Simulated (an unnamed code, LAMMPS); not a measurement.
# A ladder of settings on liquid Fe84P16 (at. %) at 1800 K (62 atoms), part 3 of 3

Aim: see how far forces, energy and pressure of liquid Fe84P16 (at. %) at 1800 K (62 atoms) move when the settings change, and what each change costs. A setting counts as converged where the r.m.s. difference of forces stays under 1 % of the r.m.s. force.

unnamed code; Kohn-Sham DFT, PBE, PAW (set soft_2), plane waves.

The cell: 52 Fe and 10 P. The starting topology of bonds comes from the classical model.

So far. Step 6 (Γ point alone): Forces differ from the reference by 89 meV/Å r.m.s., 8.9 % of their size, far over a tolerance of 1 %; the energy by +0.87 meV/atom and the pressure by -0.054 GPa. The setting is coarser than the default on purpose. Step 7 (Accuracy high): Forces differ from the reference by 0.012 meV/Å r.m.s., 0.0012 % of their size, well within a tolerance of 1 %.

## Step 9: The reference in detail

The comparisons rest on this run, so its electronic structure is set out here.

Length of the force by element:

| element | coordination | atoms | mean length of the force (eV/Å) | spread | least | most |
| --- | --- | --- | --- | --- | --- | --- |
| Fe | all | 52 | 1.55 | 0.912 | 0.500 | 5.34 |
| P | all | 10 | 1.20 | 0.561 | 0.498 | 2.44 |

Intrinsic-atomic-orbital charges by element:

| element | coordination | atoms | mean charge (e) | spread | least | most |
| --- | --- | --- | --- | --- | --- | --- |
| Fe | all | 52 | 0.0907 | 0.068 | -0.0453 | 0.211 |
| P | all | 10 | -0.471 | 0.0681 | -0.608 | -0.350 |

Magnetic moments by element:

| element | coordination | atoms | mean moment (μB) | spread | least | most |
| --- | --- | --- | --- | --- | --- | --- |
| Fe | all | 52 | 2.27 | 0.289 | 1.55 | 2.83 |
| P | all | 10 | -0.0713 | 0.0183 | -0.113 | -0.0483 |

Bader charges by element:

| element | coordination | atoms | mean Bader charge (e) | spread | least | most |
| --- | --- | --- | --- | --- | --- | --- |
| Fe | all | 52 | 0.107 | 0.0981 | -0.134 | 0.342 |
| P | all | 10 | -0.557 | 0.107 | -0.678 | -0.379 |

Density of states as counts of states in windows of 1 eV (from the Fermi level), total and the larger projections:

| from (eV) | to (eV) | total up | total down | Fe d | Fe s | P p |
| --- | --- | --- | --- | --- | --- | --- |
| -10 | -9 | 1.3 | 1.2 | 0.2 | 0.3 | 0.1 |
| -9 | -8 | 0.0 | 0.0 | 0.0 | 0.0 | 0.0 |
| -8 | -7 | 0.3 | 0.0 | 0.0 | 0.3 | 0.0 |
| -7 | -6 | 5.3 | 3.4 | 0.8 | 5.5 | 1.9 |
| -6 | -5 | 11.3 | 7.8 | 4.6 | 7.1 | 6.6 |
| -5 | -4 | 29.9 | 11.5 | 24.0 | 7.7 | 8.5 |
| -4 | -3 | 55.5 | 15.9 | 56.4 | 6.6 | 6.6 |
| -3 | -2 | 66.0 | 32.1 | 85.0 | 5.6 | 4.6 |
| -2 | -1 | 68.5 | 47.9 | 105.1 | 3.8 | 3.6 |
| -1 | 0 | 46.1 | 45.5 | 81.1 | 3.3 | 3.7 |
| 0 | 1 | 16.7 | 47.1 | 52.7 | 3.5 | 4.6 |
| 1 | 2 | 10.4 | 66.5 | 65.2 | 3.9 | 4.3 |
| 2 | 3 | 8.8 | 29.3 | 24.5 | 4.9 | 4.5 |
| 3 | 4 | 8.3 | 11.4 | 5.7 | 5.5 | 2.6 |
| 4 | 5 | 8.8 | 9.3 | 3.1 | 5.5 | 1.7 |

Between -26 and -10 eV lie 17 more states.

The stored curve holds about 467 of the 882 electrons; the rest, give or take the few that broadening carries across the Fermi level, lie in deeper levels below its range.

The levels nearest the highest filled one (over half full), pooled over k-points and spins:

| level less the highest filled one (eV) | occupation |
| --- | --- |
| -0.014 | 0.585 |
| -0.0136 | 0.583 |
| -0.0129 | 0.579 |
| -0.0105 | 0.567 |
| -0.0077 | 0.553 |
| 0 | 0.515 |
| 0.006 | 0.485 |
| 0.0081 | 0.475 |
| 0.0091 | 0.47 |
| 0.0132 | 0.451 |
| 0.0151 | 0.441 |
| 0.0193 | 0.422 |

Spin density in the ab plane at fractional z = 0.482, with atoms of Fe and P within 0.2 Å of it.

Ten even steps from '_' (0.0 e/Å³) to '@' (5.1 e/Å³), each cell a mean:
```
__________________..::..______________________________
__________________--@@++..__________..__________::++--
..________________::++--__________....__________==@@**
________________________________________________..--::
______________________________________________________
______________________________________________________
________________________....__________________________
______________________..****..________::==--__________
______________________..****..________--%%**..________
________________________....__________..::..__________
______________________________________________________
____________::::______________________________________
__________..****::__________::::..____________________
..________..====..________..==++..____________________
..__________________________..::______________________
______________________________________________________
______________________________________________________
______________________________________________________
______________________________________________________
______________________________________________________
______________________________________________________
______________________________________________________
______________________________________________________
______________________________________________________
```
Columns run along a (9.6 Å), rows up along b (9.6 Å). Atoms in or near the plane, at fractional coordinates: Fe at (0.25, 0.46), Fe at (0.76, 0.64), Fe at (0.47, 0.66), Fe at (0.39, 0.92), Fe at (0.94, 0.89), Fe at (0.55, 0.43), P at (0.78, 0.41).

Electrostatic potential energy in the ab plane at fractional z = 0.482, with atoms of Fe and P within 0.2 Å of it. With pseudopotentials it is smooth inside the atoms' cores, unlike the true potential.

Ten even steps from '_' (-42 eV) to '@' (17 eV), each cell a mean:
```
%%@@@@%%##%%%%@@##--..::++%%@@@@%%####%%@@@@@@%%**==++
++%%@@@@@@@@@@%%++..____--%%@@%%**----**%%@@%%++..__..
==%%@@@@@@@@@@@@**::__..==%%@@%%**----++%%@@%%++______
**@@@@@@@@@@@@@@%%**==++##@@@@@@##****##@@@@@@**--..::
%%@@@@@@@@@@%%@@@@@@%%%%@@@@@@@@@@%%%%@@@@@@@@@@##**##
@@@@@@@@@@%%%%@@@@@@@@%%%%%%%%@@@@@@@@@@%%@@@@@@@@@@@@
%%%%%%@@@@@@@@@@@@@@%%++----++%%@@@@%%**==++##@@@@@@@@
%%####%%@@@@@@@@@@@@##::____::##@@@@**::____==%%@@@@@@
%%##%%@@@@@@@@@@@@@@##::____::##@@@@++..____--##@@@@@@
@@@@@@@@@@@@@@@@@@@@%%++----++%%@@@@##--..::++%%@@@@@@
@@@@@@@@@@%%##**%%@@@@%%%%%%%%%%@@@@@@##**##%%@@@@@@@@
@@@@@@@@%%==....==%%@@@@@@##****##@@@@%%####%%@@@@@@@@
**##%%@@##::____..**@@@@%%==....--##%%**--::==##@@@@##
--==##%%%%--____--##@@@@##::____::**##==______**%%%%++
--==##%%@@##++++**%%@@@@%%==....==##%%==____..**%%%%++
**##%%@@@@@@@@@@@@@@@@@@@@%%****##%%%%##==--++%%@@@@##
@@@@@@@@@@@@@@@@@@@@@@@@@@@@@@@@@@@@@@@@%%%%%%@@@@@@@@
@@@@@@@@@@@@@@@@@@%%%%%%@@@@@@@@%%####%%@@@@@@@@@@@@@@
@@@@@@@@@@@@@@@@@@##**##%%@@@@%%**====##@@@@@@@@@@@@@@
@@@@@@@@@@@@@@@@%%##**##%%@@@@%%++----**%%@@@@@@@@@@@@
@@@@@@@@@@@@@@@@@@%%%%%%@@@@@@%%**++++##@@@@@@@@@@@@@@
@@@@@@##**##%%@@@@@@@@@@@@@@@@%%%%%%%%@@@@@@@@@@@@@@@@
@@@@%%**====##@@@@@@@@@@@@@@@@%%%%%%@@@@@@@@@@@@@@@@@@
@@@@%%**==++##@@@@%%####%%@@@@%%%%%%%%@@@@@@@@@@@@%%@@
```
Columns run along a (9.6 Å; values clipped at the 3rd and 97th percentile), rows up along b (9.6 Å). Atoms in or near the plane, at fractional coordinates: Fe at (0.25, 0.46), Fe at (0.76, 0.64), Fe at (0.47, 0.66), Fe at (0.39, 0.92), Fe at (0.94, 0.89), Fe at (0.55, 0.43), P at (0.78, 0.41).

Mean intrinsic-atomic-orbital charges: Fe +0.09, P -0.47 e. The cell holds a total moment of 119 μB; no search proves this magnetic order the lowest. Mean Bader charges: Fe +0.11, P -0.56 e. Within 0.4 eV of the Fermi level the largest share is Fe d (88 % of the projected weight).

## Step 10: Structure statistics

Bonds and neighbours are counted at the geometry of the runs.

Density 6.03 g/cm³, 14.27 Å³ an atom.

Pair distribution functions g(r), in bins of 0.1 Å:

| r (Å) | total | Fe-Fe | Fe-P | P-P |
| --- | --- | --- | --- | --- |
| 1.85 | 0.00 | 0.00 | 0.00 | 0.00 |
| 1.95 | 0.09 | 0.13 | 0.00 | 0.00 |
| 2.05 | 0.00 | 0.00 | 0.00 | 0.00 |
| 2.15 | 0.87 | 0.56 | 1.76 | 0.00 |
| 2.25 | 1.65 | 1.54 | 2.12 | 0.00 |
| 2.35 | 2.26 | 2.27 | 2.47 | 0.00 |
| 2.45 | 2.19 | 2.16 | 2.46 | 0.00 |
| 2.55 | 2.88 | 3.69 | 1.05 | 0.00 |
| 2.65 | 1.83 | 2.23 | 0.96 | 0.00 |
| 2.75 | 1.80 | 1.72 | 2.18 | 0.00 |
| 2.85 | 1.49 | 1.86 | 0.50 | 1.76 |
| 2.95 | 1.09 | 1.26 | 0.46 | 3.24 |
| 3.05 | 0.70 | 0.78 | 0.43 | 1.49 |
| 3.15 | 0.59 | 0.63 | 0.28 | 2.79 |
| 3.25 | 0.49 | 0.59 | 0.26 | 0.00 |
| 3.35 | 0.33 | 0.42 | 0.00 | 1.24 |
| 3.45 | 0.46 | 0.35 | 0.57 | 2.37 |
| 3.55 | 0.52 | 0.62 | 0.21 | 1.10 |
| 3.65 | 0.93 | 0.78 | 1.22 | 2.11 |
| 3.75 | 1.05 | 0.67 | 2.03 | 1.01 |
| 3.85 | 0.74 | 0.60 | 1.09 | 0.94 |
| 3.95 | 0.92 | 0.77 | 1.39 | 0.00 |
| 4.05 | 1.16 | 1.11 | 1.24 | 1.72 |
| 4.15 | 1.15 | 1.24 | 0.87 | 1.66 |
| 4.25 | 0.99 | 1.07 | 0.83 | 0.77 |
| 4.35 | 1.03 | 1.08 | 0.93 | 0.74 |
| 4.45 | 1.09 | 1.13 | 1.02 | 0.72 |
| 4.55 | 1.04 | 1.10 | 0.79 | 2.03 |
| 4.65 | 1.40 | 1.42 | 1.44 | 0.64 |
| 4.75 | 1.26 | 1.36 | 1.07 | 0.62 |

Bonds by pair of elements; cutoffs follow the first minimum of g(r), held within bounds set by covalent radii, and pairs that aren't listed don't count as bonded (cutoffs were set anew for this text, so counts can differ from the run's own analysis):

| pair A-B | cutoff (Å) | bonds | mean length (Å) | spread (Å) | shortest (Å) | B about A | A about B |
| --- | --- | --- | --- | --- | --- | --- | --- |
| Fe-Fe | 3.33 | 261 | 2.68 | 0.286 | 1.96 | 10.0 | 10.0 |
| Fe-P | 2.8 | 57 | 2.46 | 0.198 | 2.10 | 1.10 | 5.7 |

The cutoff for Fe-P falls short of the minimum of g(r), so counts run low and odd coordinations can be artefacts.

How many atoms have how many bonded neighbours:

| element | mean | 4 | 5 | 6 | 7 | 8 | 9 | 10 | 11 | 12 | 13 | 14 |
| --- | --- | --- | --- | --- | --- | --- | --- | --- | --- | --- | --- | --- |
| Fe | 11.1 | 0 | 0 | 0 | 1 | 0 | 7 | 12 | 10 | 10 | 9 | 3 |
| P | 5.7 | 2 | 3 | 2 | 2 | 1 | 0 | 0 | 0 | 0 | 0 | 0 |

The surroundings of Fe25, which bears the longest force, nearest first, numbered as they follow in the input and with coordinates relative to it.

| atom | x | y | z | distance (Å) | bonds | intrinsic-atomic-orbital charge (e) | moment (μB) | Fx | Fy | Fz (eV/Å) |
| --- | --- | --- | --- | --- | --- | --- | --- | --- | --- | --- |
| Fe25 | 0.00 | 0.00 | 0.00 | 0.00 | 9 | 0.01 | 1.64 | -4.83 | -2.23 | 0.56 |
| Fe34 | 1.90 | 0.38 | 0.27 | 1.96 | 11 | 0.10 | 1.71 | 4.70 | 0.41 | 0.72 |
| P62 | 0.12 | 2.11 | -0.25 | 2.13 | 5 | -0.38 | -0.06 | 0.32 | 0.23 | -0.99 |
| Fe28 | 1.32 | 0.59 | -1.93 | 2.42 | 11 | 0.05 | 2.24 | -0.94 | 0.12 | -1.44 |
| Fe9 | 0.20 | -1.83 | -1.60 | 2.44 | 10 | 0.10 | 2.38 | 1.99 | 1.36 | -0.41 |
| Fe44 | -2.18 | -0.66 | -1.16 | 2.56 | 12 | 0.04 | 2.39 | 1.92 | 0.24 | -0.11 |
| Fe7 | -2.07 | -0.04 | 1.65 | 2.65 | 11 | 0.09 | 2.26 | 0.59 | -0.47 | -0.07 |
| Fe45 | 1.69 | -2.23 | 0.63 | 2.87 | 9 | 0.21 | 2.83 | 0.39 | 0.60 | -0.06 |
| Fe42 | -0.54 | -2.38 | 1.86 | 3.07 | 9 | 0.11 | 2.14 | 0.57 | -0.08 | -1.56 |
| Fe11 | -1.80 | 1.66 | -2.00 | 3.16 | 12 | 0.19 | 2.54 | 0.54 | 0.52 | 0.33 |

The column of bonds counts only the pairs Fe-Fe within 3.33 Å, Fe-P within 2.80 Å; other neighbours, such as metal atoms beside each other in a compound, aren't counted, and periodic images can show an atom twice.

## Step 11: What came out

* free energy per atom: -3879.3086 eV/atom
* pressure: -4.699 GPa
* r.m.s. force component: 0.9996 eV/Å
* wall time of the 5 DFT runs: 76 min

In words: Tightening the reference moves its forces by 0.0012 % with the preset high at the same cutoff, within the tolerance. No finished run tests a higher cutoff or a denser k-mesh on its own, so convergence there is open, and in a cell without a clear gap sampling can be the largest error. Of the other numerical variants, support functions low (0.14 %) stays within 1 % of the reference; Γ point alone (8.9 %) lies over 1 %. The change to functional revPBE moves the forces by 67 meV/Å r.m.s. (6.7 %). Differences between support functions and plane waves include what basis error the plane-wave run still has.

161 levels are partly filled, by over 2 % (on the run's k-points): no clear gap opens at this level. The cell holds a total moment of 119 μB; no search proves this magnetic order the lowest.

**Limits.** In the spin-polarised runs the search for a state of lower energy was switched off. The force components of 1.00 eV/Å r.m.s. reflect the temperature of the frame as well as the gap between the generating potential and DFT. The run was spin polarised, started with 52 parallel moments, ending at 119.3 μB in the cell; that starting order needn't be the real material's, and it bears on forces, charges and levels. The moments were started parallel, whereas the real liquid is a paramagnet at this temperature. The pressure of -4.7 GPa is that of one thermal frame, in which the classical model's bond lengths enter as well as the volume, without the kinetic term.

Measured cost of this study's runs, whether or not they are used above (Fe26P5, 62 atoms), on shared hosts:

| program | run | level | k-mesh | cutoff | hardware | runs | wall time |
| --- | --- | --- | --- | --- | --- | --- | --- |
| unnamed code | SCF and DOS | PBE, spin-polarised | 2×2×2 | 420 eV | 8 threads of Arm Neoverse N1 | 2 | 21 min each |
| unnamed code | SCF | PBE, low-accuracy support functions, spin-polarised | 2×2×2 | 420 eV | 8 threads of Arm Neoverse N1 | 1 | 16 min |
| unnamed code | SCF and DOS | revPBE, spin-polarised | 2×2×2 | 420 eV | 8 threads of Arm Neoverse N1 | 1 | 17 min |
| unnamed code | SCF and DOS (altered settings) | PBE, spin-polarised | 1×1×1 | 420 eV | 8 threads of Arm Neoverse N1 | 1 | 2.1 min |

[Logs are printed without paths, hosts, clocks, repeated set-up lines and the standing remarks that a program may print on its own settings, such as how far it seeks lower states.]

[Hosts, paths, dates, database ids (printed as entryN), source tags and the programs' standing remarks are cut or masked in the printed files.]
